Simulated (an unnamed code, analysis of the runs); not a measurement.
# From contact to tunnelling in a linear Sn chain, part 4 of 4

Aim: how does the conductance of a linear Sn chain fall as one bond is opened?

unnamed code; DFT PBEsol, plane waves, PAW; relaxation of a chain's period (the session's first sound run).

So far, conductance of the junction (G₀): step 4 (the open system, stretch of the bond -0.2 Å) 2.94; step 7 (stretch of the bond 0.7 Å) 2.15; step 8 (stretch of the bond 1.2 Å) 1.09; step 9 (stretch of the bond 1.8 Å) 0.362; step 11 (stretch of the bond 2.5 Å) 0.0830.

**12. Transmission between the leads, stretch of the bond 3.3 Å**

Level of this step: DFT PBEsol, plane waves, PAW; transmission of a junction in a chain (unnamed code).

The bond is now opened by 3.3 Å, the other bonds kept.

The cell differs from the one that the last finished run ended in (c 34.846 → 35.646 Å).

input.yaml reads:

```yaml
crystal:
  lattice:
    - [7.5, 0.0, 0.0]
    - [0.0, 7.5, 0.0]
    - [0.0, 0.0, 35.6459303262]
  atoms:
    - { symbol: Sn, position: [0.5, 0.5, 0.0] }
    - { symbol: Sn, position: [0.5, 0.5, 0.075618568] }
    - { symbol: Sn, position: [0.5, 0.5, 0.151237135] }
    - { symbol: Sn, position: [0.5, 0.5, 0.226855703] }
    - { symbol: Sn, position: [0.5, 0.5, 0.302474271] }
    - { symbol: Sn, position: [0.5, 0.5, 0.378092838] }
    - { symbol: Sn, position: [0.5, 0.5, 0.546288594] }
    - { symbol: Sn, position: [0.5, 0.5, 0.621907162] }
    - { symbol: Sn, position: [0.5, 0.5, 0.697525729] }
    - { symbol: Sn, position: [0.5, 0.5, 0.773144297] }
    - { symbol: Sn, position: [0.5, 0.5, 0.848762865] }
    - { symbol: Sn, position: [0.5, 0.5, 0.924381432] }
kpoints:
  mp_grid: { grid: [1, 1, 4] }
scf:
  occupations: { method: fermi_dirac, width: 0.05 }
hamiltonian:
  xc: pbesol
output:
  transmission:
    e_range: [-2, 2]
    de: 0.035
    kmesh: [1, 1]
    reduced_basis: true
    leads: [[11, 0]]
  dos: { projected: true, e_range: [-4, 3] }
  write_potential: true
  write_density: true
  volumetric_format: npy
```

Launch:

```bash
$ dft run input.yaml --threads 4 --pin off --max-ram 8192MiB --backend cpu --events-out ev --progress --plain --runs-dir out
```

Numbers of over 12 decimals in the logs are rounded to 6 here.

Log:

```text
[...]
Crystal: 12 atoms, lattice volume = 2005.084 Å³
Basis set: ecut = 420 eV, 39207 PW (Γ)
Bands: 101, of which v1, the nominal top of the filled ones, is band 84 counted from 1 (83 counted from 0)
Symmetry: 16 space group operations
[...]
k-points: 3 of 4
[...]
points     : 1, standing for a mesh of 1 x 1
[...]
filled         : 35.5 meV under the level at which it is neutral
    channels       : 3.000000e0 a spin
[...]
junction   : crystal 0 to crystal 0, -0.65 to 32.30 Å
    transmission   : 1.440931e-2 a spin
[...]
conductance    : 1.9880e12 S/m² at 300 K (1.9887e12 on every other energy)
[...]
resistance     : 5.0059e-1 Ω µm² beyond half of each lead's own
[key lines of the parts left out:]
SCF converged after 12 iterations
Free energy (F): -71377.709115 eV
Fermi energy:    -1.960361 eV
```

Elapsed: 52 s, on 4 threads of Arm Neoverse V1, shared host; peak memory 3.2 GiB.

The conductance is 0.0144 G₀, with 3 channels a spin open in the lead. The conductance is 0.17 times that of the last run that gave one. The lead's Hamiltonian steps by 12.8 meV, which the program lets pass, though it counts in the error estimate.

**13. Transmission, stretch of the bond 4.2 Å**

The bond is now opened by 4.2 Å, the other bonds kept.

The cell differs from the one that the last finished run ended in (c 35.646 → 36.546 Å).

input.yaml, the sections that differ from step 12:

```yaml
crystal:
  lattice:
    - [7.5, 0.0, 0.0]
    - [0.0, 7.5, 0.0]
    - [0.0, 0.0, 36.5459303262]
  atoms:
    - { symbol: Sn, position: [0.5, 0.5, 0.0] }
    - { symbol: Sn, position: [0.5, 0.5, 0.073756344] }
    - { symbol: Sn, position: [0.5, 0.5, 0.147512687] }
    - { symbol: Sn, position: [0.5, 0.5, 0.221269031] }
    - { symbol: Sn, position: [0.5, 0.5, 0.295025374] }
    - { symbol: Sn, position: [0.5, 0.5, 0.368781718] }
    - { symbol: Sn, position: [0.5, 0.5, 0.557461938] }
    - { symbol: Sn, position: [0.5, 0.5, 0.631218282] }
    - { symbol: Sn, position: [0.5, 0.5, 0.704974626] }
    - { symbol: Sn, position: [0.5, 0.5, 0.778730969] }
    - { symbol: Sn, position: [0.5, 0.5, 0.852487313] }
    - { symbol: Sn, position: [0.5, 0.5, 0.926243656] }
# kpoints, scf, hamiltonian, output: as in step 12
```

Log:

```text
[...]
Crystal: 12 atoms, lattice volume = 2055.709 Å³
Basis set: ecut = 420 eV, 40155 PW (Γ)
Bands: 101, of which v1, the nominal top of the filled ones, is band 84 counted from 1 (83 counted from 0)
Symmetry: 16 space group operations
[...]
k-points: 3 of 4
[...]
basis      : 497 plane waves across, 46 finite elements along
  points     : 1, standing for a mesh of 1 x 1
[...]
filled         : 35.7 meV under the level at which it is neutral
    channels       : 3.000000e0 a spin
[...]
junction   : crystal 0 to crystal 0, -0.65 to 33.20 Å
    transmission   : 2.050092e-3 a spin
[...]
conductance    : 2.8365e11 S/m² at 300 K (2.8382e11 on every other energy)
[...]
resistance     : 3.5230e0 Ω µm² beyond half of each lead's own
[key lines of the parts left out:]
SCF converged after 12 iterations
Free energy (F): -71377.704148 eV
Fermi energy:    -2.011179 eV
```

It took 50 s on 4 threads; peak memory 3.3 GiB.

The conductance is 0.00206 G₀, with 3 channels a spin open in the lead. The conductance is 0.14 times that of the last run that gave one. The lead's Hamiltonian steps by 12.9 meV, which the program lets pass, though it counts in the error estimate.

**14. Comparing the runs**

Times are for 4 threads of Arm Neoverse V1, shared host. Results by setting:

```csv
no.,stretch of the bond (Å),conductance at 300 K (G₀),time,memory (GiB)
1,-0.2,2.938,46 s,2.9
2,0.3,2.834,45 s,3.0
3,0.7,2.145,60 s,3.0
4,1.2,1.094,39 s,3.0
5,1.8,0.3616,40 s,3.1
6,2.5,0.08302,41 s,3.1
7,3.3,0.01443,52 s,3.2
8,4.2,0.002059,50 s,3.3
```

The runs together. Table of transmission by energy, zero at the Fermi level:

```
energy (eV)   -0.2    0.3    1.2     1.8      3.3      4.2
     -2.000  0.981  0.944  0.333  0.0934  0.00217   2.2e-4
     -1.790  0.981  0.945  0.345   0.100  0.00252   2.6e-4
     -1.615  0.981  0.946  0.356   0.107  0.00286   3.1e-4
     -1.405  0.981  0.947  0.370   0.116  0.00335   3.8e-4
     -1.195  0.981  0.949  0.386   0.126  0.00397   4.7e-4
     -0.985  0.982  0.950  0.404   0.137  0.00473   5.8e-4
     -0.810   2.31   1.79  0.447   0.152  0.00556   7.1e-4
     -0.600   2.79   2.49  0.578   0.187  0.00703   9.3e-4
     -0.390   2.88   2.69  0.752   0.238  0.00904  0.00122
     -0.215   2.92   2.79  0.947   0.303   0.0115  0.00157
     -0.005   2.94   2.84   1.10   0.363   0.0144  0.00205
      0.205   2.93   2.82   1.07   0.362   0.0163  0.00249
      0.415   2.92   2.78  0.980   0.348   0.0182  0.00300
      0.590   2.90   2.75  0.935   0.346   0.0203  0.00356
      0.800   2.89   2.72  0.916   0.353   0.0235  0.00442
      1.010   2.88   2.72  0.922   0.368   0.0276  0.00556
      1.185   2.88   2.72  0.938   0.384   0.0318  0.00680
      1.395   2.88   2.72  0.966   0.408   0.0380  0.00879
      1.605   2.89   2.73   1.00   0.436   0.0461   0.0116
      1.815   2.89   2.74   1.04   0.469   0.0567   0.0155
```

**15. The trend**

This step: exponential fit of the tunnelling conductance (analysis of the runs above).

A straight line through the logarithm tests for exponential decay.

The conductance of the junction by stretch of one bond:

| stretch of one bond (Å) | conductance of the junction (G₀) |
| --- | --- |
| 1.800 | 0.362 |
| 2.500 | 0.0830 |
| 3.300 | 0.0144 |
| 4.200 | 0.00206 |

Least-squares line through the logarithm of the conductance of the junction (ln values against stretch of one bond). The fit:

```csv
slope,intercept,r.m.s. residual,points
-2.157,2.882,0.01423,4
```

By hand, from the two widest gaps: β = ln(0.0144 / 0.00206) / 0.9 Å = 2.16 per Å. With G ∝ exp(−2κd), κ = 1.082 Å⁻¹, and a flat barrier of ħ²κ²/2m = 3.81 eV·Å² × κ² = 4.46 eV would give it.

**16. The same system on other settings: output.transmission.temperature = 200.0**

This step: DFT PBEsol, plane waves, PAW; transmission of a junction in a chain; changed: output.transmission.temperature = 200.0 (unnamed code).

The atoms of the transmission run (1.2 Å) are kept and the input is varied, to see whether the result depends on it.

input.yaml reads:

```yaml
crystal:
  lattice:
    - [7.5, 0.0, 0.0]
    - [0.0, 7.5, 0.0]
    - [0.0, 0.0, 33.5459303262]
  atoms:
    - { symbol: Sn, position: [0.5, 0.5, 0.0] }
    - { symbol: Sn, position: [0.5, 0.5, 0.080352346] }
    - { symbol: Sn, position: [0.5, 0.5, 0.160704692] }
    - { symbol: Sn, position: [0.5, 0.5, 0.241057037] }
    - { symbol: Sn, position: [0.5, 0.5, 0.321409383] }
    - { symbol: Sn, position: [0.5, 0.5, 0.401761729] }
    - { symbol: Sn, position: [0.5, 0.5, 0.517885925] }
    - { symbol: Sn, position: [0.5, 0.5, 0.598238271] }
    - { symbol: Sn, position: [0.5, 0.5, 0.678590617] }
    - { symbol: Sn, position: [0.5, 0.5, 0.758942963] }
    - { symbol: Sn, position: [0.5, 0.5, 0.839295308] }
    - { symbol: Sn, position: [0.5, 0.5, 0.919647654] }
kpoints:
  mp_grid: { grid: [1, 1, 4] }
scf:
  occupations: { method: fermi_dirac, width: 0.05 }
hamiltonian:
  xc: pbesol
output:
  transmission:
    e_range: [-2, 2]
    de: 0.035
    kmesh: [1, 1]
    reduced_basis: true
    leads: [[11, 0]]
    temperature: 200.0
  dos: { projected: true, e_range: [-4, 3] }
  write_potential: true
  write_density: true
  volumetric_format: npy
```

Log:

```text
[...]
Crystal: 12 atoms, lattice volume = 1886.959 Å³
Basis set: ecut = 420 eV, 36929 PW (Γ)
Bands: 101, of which v1, the nominal top of the filled ones, is band 84 counted from 1 (83 counted from 0)
Symmetry: 16 space group operations
[...]
k-points: 3 of 4
[...]
SCF iter   1: F=—  HF=-71377.958057 eV  |F-HF|=—  |Δ(HF+E_count)|=         —  Δρ=2.42e-3  dr2=2.88e-1  ethr=1.77e-3  ⟨swp⟩=6.0  Hψ=1130  notcnv=0
[...]
SCF iter  10: F=-71377.918604 eV  HF=-71377.918604 eV  |F-HF|=5.64e-8  |Δ(HF+E_count)|=   2.26e-8  Δρ=9.71e-7  dr2=8.22e-8  ethr=5.95e-11  ⟨swp⟩=10.0  Hψ=878  notcnv=0
SCF 1 converged in 10 iterations: F = -71377.918604 eV  dr2 = 8.22e-8
[...]
transmission: 42 of 252 steps passed
transmission: 84 of 252 steps passed
[...]
transmission: 252 of 252 steps passed
[...]
SCF converged after 10 iterations
Free energy (F): -71377.918604 eV
[...]
Internal energy: -71377.770843 eV  (E = F + TS)
E sigma→0 (E₀):  -71377.844724 eV
Entropy (-TS):   -0.147761 eV (-12.313 meV/atom)
Fermi energy:    -1.840034 eV
[...]
--- Band table (eV) ---
  k-point 0: bands = [... 80 lower, -2.3856, -2.0967, -2.0967, -1.9079, -1.9079, -1.4389, -1.4389, -1.1349, ... 13 higher]
  k-point 1: bands = [... 80 lower, -2.1383, -2.1383, -2.1344, -1.8520, -1.8520, -1.5041, -1.5041, -1.0651, ... 13 higher]
  k-point 2: bands = [... 80 lower, -2.1747, -2.1747, -1.8657, -1.7929, -1.7929, -1.5709, -1.5709, -1.3012, ... 13 higher]
--- Transmission ---
  basis      : 497 plane waves across, 42 finite elements along
  points     : 1, standing for a mesh of 1 x 1
[...]
channels       : 3.000000e0 a spin
    conductance    : none, the energies end too early or step too widely for 200 K: set another output.transmission.e_range or a lower de, or, where they end at an eighth of basis.ecutwfc, a higher one
  junction   : crystal 0 to crystal 0, -0.65 to 30.20 Å
    transmission   : 1.098475e0 a spin
[...]
```

Wall time 48 s (4 threads); peak memory 3 GiB.

Numbers from this step:

| Quantity | Value |
| --- | --- |
| energy at zero smearing | -71377.8447 eV |
| transmission at the energy nearest the Fermi level, one spin | 1.098 |
| step of the lead's Hamiltonian | 13.1 meV |

Table of transmission, one spin by energy, zero at the Fermi level:

energy (eV), transmission, one spin and a bar from the least value:
```
   -2.000       0.33 
   -1.790       0.35 
   -1.615       0.36 #
   -1.405       0.37 #
   -1.195       0.39 ##
   -0.985       0.40 ###
   -0.810       0.45 ####
   -0.600       0.58 ##########
   -0.390       0.75 ################
   -0.215       0.95 ########################
   -0.005       1.10 ##############################
    0.030       1.10 ##############################
    0.205       1.07 #############################
    0.415       0.98 #########################
    0.590       0.93 #######################
    0.800       0.92 #######################
    1.010       0.92 #######################
    1.185       0.94 ########################
    1.395       0.97 #########################
    1.605       1.00 ##########################
    1.815       1.04 ############################
```

It took 48 s against 39 s for the run it varies; the program gives no conductance for this window, step and temperature, so that result is lost.

The transmission at the energy nearest the Fermi level, one spin, channels at the energy nearest the Fermi level, one spin and step of the lead's Hamiltonian stay within 0.2 % plus 0.001 of the run it varies.

**17. Outcome**

- conductance, bond stretched by -0.2 Å: 2.94 G₀
- conductance, bond stretched by 0.3 Å: 2.83 G₀
- conductance, bond stretched by 0.7 Å: 2.15 G₀
- conductance, bond stretched by 1.2 Å: 1.09 G₀
- conductance, bond stretched by 1.8 Å: 0.362 G₀
- conductance, bond stretched by 2.5 Å: 0.0830 G₀
- conductance, bond stretched by 3.3 Å: 0.0144 G₀
- conductance, bond stretched by 4.2 Å: 0.00206 G₀
- mean slope of −ln G over the 4 widest gaps: 2.16 per Å, one decade in 1.07 Å

**Reading.** The conductance falls from 2.94 G₀ to 0.00206 G₀ as the bond goes from -0.2 to 4.2 Å of stretch. The fit over the 4 widest gaps begins near contact or bends, so its slope of 2.16 per Å is a mean and no vacuum decay constant. The other bonds were kept at the relaxed length, so the jump to contact of a real chain is absent. Transport is coherent and elastic here: the atoms are frozen, so scattering by vibrations plays no part. The lead's cell of one atom keeps the chain straight and evenly spaced; a zigzag or dimerised form may lie lower.

[Logs are printed without paths, hosts, clocks, repeated set-up lines and the standing remarks that a program may print on its own settings, such as how far it seeks lower states.]

[Hosts, paths, dates, database ids (printed as entryN), source tags and the programs' standing remarks are cut or masked in the printed files.]
